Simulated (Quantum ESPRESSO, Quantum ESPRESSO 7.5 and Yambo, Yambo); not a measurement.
# InS (GaSe-type monolayer): one start, several treatments of the self-energy

Aim: compare treatments of exchange, screening and correlation for the gap of InS (GaSe-type monolayer).

Main program and level: Quantum ESPRESSO 7.5 and Yambo 5.3.0; PBE and many-body steps on it, plane waves.

### Step 1. Set-up

The cell holds 4 atoms: 2 In and 2 S. Its edges and angles: a = 3.924 Å, b = 3.924 Å, c = 19.000 Å, α = 90.0°, β = 90.0°, γ = 120.0°. Vacuum lies along c.

The structure was relaxed with PBE. The runs that relaxed it are not among those shown.

### Step 2. Empty states on the mesh, 6×6×1 mesh, 363 bands

This step: Quantum ESPRESSO 7.5; DFT, PBE, plane waves, norm-conserving pseudopotentials.

The sums over transitions need many empty states on a uniform mesh; this step solves for them.

pw.in

```
&control
  calculation = 'nscf'
  prefix = 'x'
  outdir = 'o'
  pseudo_dir = 'pseudo'
/
&system
  ibrav = 0
  nat = 4
  ntyp = 2
  ecutwfc = 80.0
  nbnd = 363
  force_symmorphic = .true.
/
&electrons
  conv_thr = 1e-9
  electron_maxstep = 80
  diago_full_acc = .true.
  diago_thr_init = 5e-6
/
ATOMIC_SPECIES
  In 114.82 In.upf
  S 32.06 S.upf
CELL_PARAMETERS angstrom
  3.9239509501 -0.0000000000 0.0000000000
  -1.9619754750 3.3982412060 0.0000000000
  0.0000000000 0.0000000000 19.0000000000
ATOMIC_POSITIONS crystal
  In 0.3333333333 0.6666666667 0.5743625222
  In 0.3333333333 0.6666666667 0.4256374778
  S 0.6666666667 0.3333333333 0.6362321880
  S 0.6666666667 0.3333333333 0.3637678120
K_POINTS automatic
  6 6 1 0 0 0
```

Started as:

```bash
$ OMP_NUM_THREADS=1 mpirun -n 8 pw.x -nk 4 -in pw.in > pw.out
```

The log of the run:

```text
Program PWSCF v.7.5 starts

     This program is part of the open-source Quantum ESPRESSO suite
     for quantum simulation of materials; please cite
         "P. Giannozzi et al., J. Phys.:Condens. Matter 21 395502 (2009);
         "P. Giannozzi et al., J. Phys.:Condens. Matter 29 465901 (2017);
         "P. Giannozzi et al., J. Chem. Phys. 152 154105 (2020);
     in publications or presentations arising from this work. More details at

     Atomic positions and unit cell read from directory:
     o/x.save/

     Message from routine setup:
[...]
18.7821  18.9607  19.1605  19.2204  20.2324  20.4796  20.5188  20.6383
     [... 34 further rows ...]
    68.1875  68.2615  68.4902  68.5499  68.6257  68.7174  68.7587  68.9767
    69.0753  69.2021  69.3083

          k = 0.0000-0.5774 0.0000 ( 20684 PWs)   bands (ev):

     [... further k-points ...]

     highest occupied, lowest unoccupied level (ev):    -0.7637    0.8850

     XML data file, pseudopotentials, collected wavefunctions

=------------------------------------------------------------------------------=
   JOB DONE.
=------------------------------------------------------------------------------=
```

Wall time 75 s (8 MPI ranks of AMD EPYC 7B13 (Zen 3), shared host); peak memory 3.1 GiB.

This step gave:

```
gap                                                           : 1.649 eV
k of the valence top                                          : 0, 0.1667, 0
k of the conduction bottom                                    : 0, 0, 0
least direct gap                                              : 1.732 eV
k points computed                                             : 7
lowest point of the top converged band, above the valence top : 68.2899 eV
```

On this mesh the gap is 1.649 eV.

The density comes from a self-consistent run that is not shown.

### Step 3. Conversion and set-up

This step: Yambo 5.3.0; conversion and set-up on PBE, plane waves, norm-conserving pseudopotentials.

The states are converted to the many-body program's format and the q mesh is built.

Started as:

```bash
$ (cd o/x.save; p2y > p2y.log; mv SAVE ../..); yambo > setup.log
```

The log of the run:

```text
 Yambo, version 5.3.0

 [02] CORE Variables Setup
 =========================

  [02.01] Unit cells
  ==================

  Cell kind             :  HCP
  Atoms in the cell     :  In  S
  number of In atoms    :  2
  number of S  atoms    :  2

  List of atomic masses
  Mass of In    :  114.8200
  Mass of S     :  32.06000

  List of atomic coordinates    : [cc]
  In1       : -0.30777E-09   4.2812       20.622      order 1
  In2       : -0.30777E-09   4.2812       15.282      order 2
  S1       :   3.70760   2.14058  22.84379  order 3
[...]
BZ  Q-points                                      :   36

 K/Q-points units:
 rlu = crystal or reduced units; cc = cartesian coordinates; iku = interal k-units

 Q [1]          [rlu]:  0.000000  0.000000  0.000000
 Q [2]          [rlu]:  0.14864E-16  0.16667       0.0000
 Q [3]          [rlu]:  0.29728E-16  0.33333       0.0000
 Q [4]          [rlu]: -0.44592E-16 -0.50000       0.0000
 Q [5]          [rlu]:  0.166667  0.166667  0.000000
 Q [6]          [rlu]:  0.166667  0.333333  0.000000
 Q [7]          [rlu]:  0.333333  0.333333  0.000000

  [03.01] X indexes
  =================

   [03.01.01] Sigma indexes
   ========================

 [06] Game Over & Game summary
```

Hardware: 1 MPI rank.

### Step 4. G0W0, Godby-Needs plasmon pole

G0W0 replaces the xc potential by the self-energy, built once from these orbitals. Only a window of levels is corrected, while the sums run over the empty bands that the input names.

This step: G0W0 on PBE, plane waves, norm-conserving pseudopotentials.

gw2.in

```
HF_and_locXC
gw0
dyson
ppa
em1d
rim_cut
rim_w
RandQpts= 3000000
RandGvec= 100 RL
CUTGeo= "slab z"
RandGvecW= 9 RL
EXXRLvcs= 80 Ry
VXCRLvcs= 320 Ry
Chimod= "HARTREE"
% BndsRnXp
 1 | 183 |
%
NGsBlkXp= 8 Ry
% LongDrXp
 1 | 1 | 0 |
%
% GbndRnge
 1 | 183 |
%
DysSolver= "n"
ExtendOut
PPAPntXp= 27.21138 eV
% QPkrange
 2 | 2 | 26 | 29 |
 1 | 1 | 26 | 29 |
%
```

Started as:

```bash
$ OMP_NUM_THREADS=1 mpirun -n 8 yambo -F gw2.in -J gw2 -C gw2 > gw2.log
```

The log of the run:

```text
 Yambo, version 5.3.0

 [02] CORE Variables Setup
 =========================

  [... cell, symmetries and grids as in the set-up ...]

  [02.05] Energies & Occupations
  ==============================

  [X] === General ===
  [X] Electronic Temperature                        :  0.000000  0.000000 [eV K]
  [X] Bosonic    Temperature                        :  0.000000  0.000000 [eV K]
  [X] Finite Temperature mode                       : no
  [X] El. density                                   :  0.21314E+24 [cm-3]
  [X] Fermi Level                                   : -0.763718 [eV]

  [X] === Gaps and Widths ===
  [X] Conduction Band Min                           :  1.648697 [eV]
  [X] Valence Band Max                              :  0.000000 [eV]
  [X] Filled Bands                                  :  27
  [X] Empty Bands                                   :    28   363
  [X] Direct Gap                                    :  1.731743 [eV]
  [X] Direct Gap localized at k                     :  1
  [X] Indirect Gap                                  :  1.648697 [eV]
  [X] Indirect Gap between kpts                     :  2  1
  [X] Last valence band width                       :  0.897620 [eV]
  [X] 1st conduction band width                     :  1.448479 [eV]

 [03] Transferred momenta grid and indexing
 ==========================================

 IBZ Q-points                                      :   7
 BZ  Q-points                                      :   36

 K/Q-points units:
 rlu = crystal or reduced units; cc = cartesian coordinates; iku = interal k-units

 Q [1]          [rlu]:  0.000000  0.000000  0.000000
 Q [2]          [rlu]:  0.14864E-16  0.16667       0.0000
 Q [3]          [rlu]:  0.29728E-16  0.33333       0.0000
 Q [4]          [rlu]: -0.44592E-16 -0.50000       0.0000
 Q [5]          [rlu]:  0.166667  0.166667  0.000000
 Q [6]          [rlu]:  0.166667  0.333333  0.000000
 Q [7]          [rlu]:  0.333333  0.333333  0.000000

 [04] Coloumb potential Random Integration (RIM)
 ===============================================

 Performing RIM of v_slab

  [04.01] RIM initialization
  ==========================

  * Diagonal components only detected *

  8 x (sBL volume)        :  0.032240 [a.u.]
  sBZ random points       :  3000000
  Points outside the sBZ  :  24001124
  RL volume               :  0.145081 [a.u.]
  Integrated volume       :  0.145075 [a.u.]

  [04.02] RIM integrals
  =====================

  Gamma point sphere radius             :  0.038290 [a.u.]
  Points outside the sphere             :  2398760
  [Int_sBZ(q=0) 1/q^2]*(Vol_sBZ)^(-1/3) =:  7.602392
                                 should be <:  7.795600

  Summary of Coulomb integrals for non-metallic bands |Q|[au] RIM/Bare

  Q [1] 0.100000E-4 0.975216 * Q [2] 0.163071 1.057934
  Q [5] 0.282446 1.039371 * Q [3] 0.326141 1.031910
  Q [6] 0.431444 1.019830 * Q [4] 0.489212 1.015385
  Q [7] 0.564893 1.011782
  Non-periodic chartesian directions : none
  Optical renormalization            :  35.90480 [au]
  Polarizability dimension           : length

 [05] Coloumb potential CutOffslab
 =================================

 Cut directionsZ
 Slab Cutoff:Z
 Symmetry test passed : yes

 [WARNING] [Xp] User bands 1-183 break level degeneracy

 [06] Dipoles
 ============

  [06.01] Setup: observables and procedures
  =========================================

  [WARNING] [x,Vnl] slows the Dipoles computation. To neglect it rename the ns.kb_pp file

 [07] Dynamic Dielectric Matrix (PPA)
 ====================================

 [SLK-Inversion]  Pools        :  2
 [SLK-Inversion]  BLACS grid   :  2  2

 [WR./gw2//ndb.pp]---------------------------------------------------------------
  Brillouin Zone Q/K grids (IBZ/BZ)                :    7   36    7   36
  RL vectors                                       :  24829 [WF]
  Coulomb cutoff potential                         : slab z
  Electronic Temperature                           :  0.000000 [K]
  Bosonic    Temperature                           :  0.000000 [K]
[...]
X e/h energy range                               : -1.000000 -1.000000 [eV]
  X Time ordering                                  : R
  X Hxc Kernel                                     : HARTREE
  X Drude frequency                                :  0.000000  0.000000
  X poles                                          :  100.0000 [o/o]
  RL vectors in the sum                            :  24829
  [r,Vnl] included                                 : yes
  Field direction                                  :  0.707107E-5  0.707107E-5   0.00000
  BZ energy Double Grid                            : no
  BZ energy DbGd points                            : 0
  BZ Q point size factor                           : -1.000000
  X Optical Averaged directions                    : none

 [08] Local Exchange-Correlation + Non-Local Fock
 ================================================

 [VXC] Plane waves :  165325
 [EXS] Plane waves :  20647

 QP @ state[ 1 ] K range:  1  2
 QP @ state[ 1 ] b range:  26  29

 [xc] Functional : Perdew, Burke & Ernzerhof(X)+Perdew, Burke & Ernzerhof(C)
 [xc] LIBXC used to calculate xc functional
  PP Number of Atomic Species                      :  2
  NLCC RL compoments                               :  165325
  PP Number of Atomic Species                      :  2
  NLCC RL compoments                               :  165325

 [xc] E_xc :  -37.45069 [Ha]
      E_xc :  -74.90138 [Ry]

  Local XC kind (lXC) : Perdew, Burke & Ernzerhof(X)+Perdew, Burke & Ernzerhof(C)
  Non-Local XC kind (nlXC) : Hartree-Fock

  Corrections @ K [1] :  [eV]
 <26|nlXC|26> = -16.46021 -0.97103E-17 <26|lXC|26> = -13.70790  0.000000
 <27|nlXC|27> = -14.29044  0.61666E-17 <27|lXC|27> = -11.98124  0.000000
 <28|nlXC|28> = -8.187398 -0.45554E-17 <28|lXC|28> = -11.59707 -0.75527E-15
 <29|nlXC|29> = -6.613596 -0.20493E-17 <29|lXC|29> = -10.67831  0.000000

  Corrections @ K [2] :  [eV]
 <26|nlXC|26> = -16.35919 -0.47303E-17 <26|lXC|26> = -13.51264  0.000000
 <27|nlXC|27> = -14.48558 -0.11459E-17 <27|lXC|27> = -12.20118  0.000000
 <28|nlXC|28> = -8.684889 -0.29180E-19 <28|lXC|28> = -12.40601  0.000000
 <29|nlXC|29> = -6.408909 -0.14859E-18 <29|lXC|29> = -10.64410  0.75527E-15

 [09] Dyson equation: Newton solver
 ==================================

  [09.01] RIM-W interpolation
  ===========================

  [WARNING] RIM-W works only for 2D semiconductors with slab cutoff
  Found compatible q grid: 2D
  q_min[ 1 ]:  0.16667      0.47043E-11   0.0000     [rlu]
   0.166667  0.083333  0.000000 [iku]
  q_min[ 2 ]:  0.14864E-16  0.16667       0.0000     [rlu]
   0.14864E-16  0.16667       0.0000     [iku]
  G-vectors :   9
  G-vectors loaded:   63
  Number of interpolated frequencies:  2

  Evaluating coefficients q = 0
  Evaluating coefficients q = 0

  [09.02] RIM-W integrals
  =======================

  8 x (sBL volume)        :  0.032240 [a.u.]
  sBZ random points       :  3000000
  Points outside the sBZ  :  24001124
  RL volume               :  0.145081 [a.u.]
  Integrated volume       :  0.145075 [a.u.]

  [09.03] RIM integrals
  =====================

  Comparison between head Wc = W - v averages: < Wc > [au] RIM-W/RIM

   < -Wc [Q = 1] > 0.257449E-1 0.264461E-4 * < -Wc [Q = 2] > 0.004172 0.004006
   < -Wc [Q = 3] > 0.774879E-3 0.761398E-3 * < -Wc [Q = 4] > 0.271127E-3 0.268475E-3
   < -Wc [Q = 5] > 0.001118 0.001096 * < -Wc [Q = 6] > 0.382414E-3 0.378969E-3
   < -Wc [Q = 7] > 0.187932E-3 0.187051E-3

  Comparison between head Wc = W - v averages: < Wc > [au] RIM-W/RIM

   < -Wc [G = 1,G`=0] > 0.257449E-1 0.264461E-4 * < -Wc [G = 2,G`=0] >-0.001918 0.000000
   < -Wc [G = 3,G`=0] >-0.001918 0.000000 * < -Wc [G = 4,G`=0] >-0.543395E-4  0.00000
   < -Wc [G = 5,G`=0] >-0.543395E-4  0.00000 * < -Wc [G = 6,G`=0] > 0.183709E-3  0.00000
   < -Wc [G = 7,G`=0] > 0.183709E-3  0.00000 * < -Wc [G = 8,G`=0] >-0.220675E-4  0.00000
   < -Wc [G = 9,G`=0] >-0.220675E-4  0.00000

 [10] G0W0 (W PPA)
 =================

 [  GW  ] Bands range     :    1  183
 [GW/PPA] G damping       :  0.100000 [eV]

 QP @ state[ 1 ] K range:  1  2
 QP @ state[ 1 ] b range:  26  29

  Sc/G bands                                       :    1  183
  Sc/G damping                                     :  0.100000 ev
  Sc bands terminator                              : no
  Sx RL components                                 :  20647

  QP @ state[ 1 ] K range                          :  1  2
  QP @ state[ 1 ] b range                          :  26  29
  GF energies kind                                 : Perdew, Burke & Ernzerhof(X)+Perdew, Burke & Ernzerhof(C)
  GF WF`s kind                                     : Perdew, Burke & Ernzerhof(X)+Perdew, Burke & Ernzerhof(C)
  Xs energies kind                                 : Perdew, Burke & Ernzerhof(X)+Perdew, Burke & Ernzerhof(C)
  Xs WF`s kind                                     : Perdew, Burke & Ernzerhof(X)+Perdew, Burke & Ernzerhof(C)

 [14] Game Over & Game summary
```

Numbers from this step:

```
G0W0 gap on the points computed              : 3.202 eV
starting gap on the mesh                     : 1.649 eV
k of the valence top                         : 0, 0.1667, 0
k of the conduction bottom                   : 0, 0, 0
least direct G0W0 gap on the computed points : 3.298 eV
Z at the valence top                         : 0.7721
Z at the conduction bottom                   : 0.7895
```

The gap on the mesh goes from 1.65 eV to 3.20 eV, a correction of +1.55 eV.

[end of part 1 of 2]

[Paths, hosts, dates, memory and timing lines, banners, echoed tables and standing remarks are left out of the program output.]

[Logs are printed without paths, hosts, clocks, repeated set-up lines and the standing remarks that a program may print on its own settings, such as how far it seeks lower states.]

[Runs of the session that timed out or met a known fault of the program may be left out.]

[Hosts, paths, dates, database ids (printed as entryN), source tags and the programs' standing remarks are cut or masked in the printed files.]
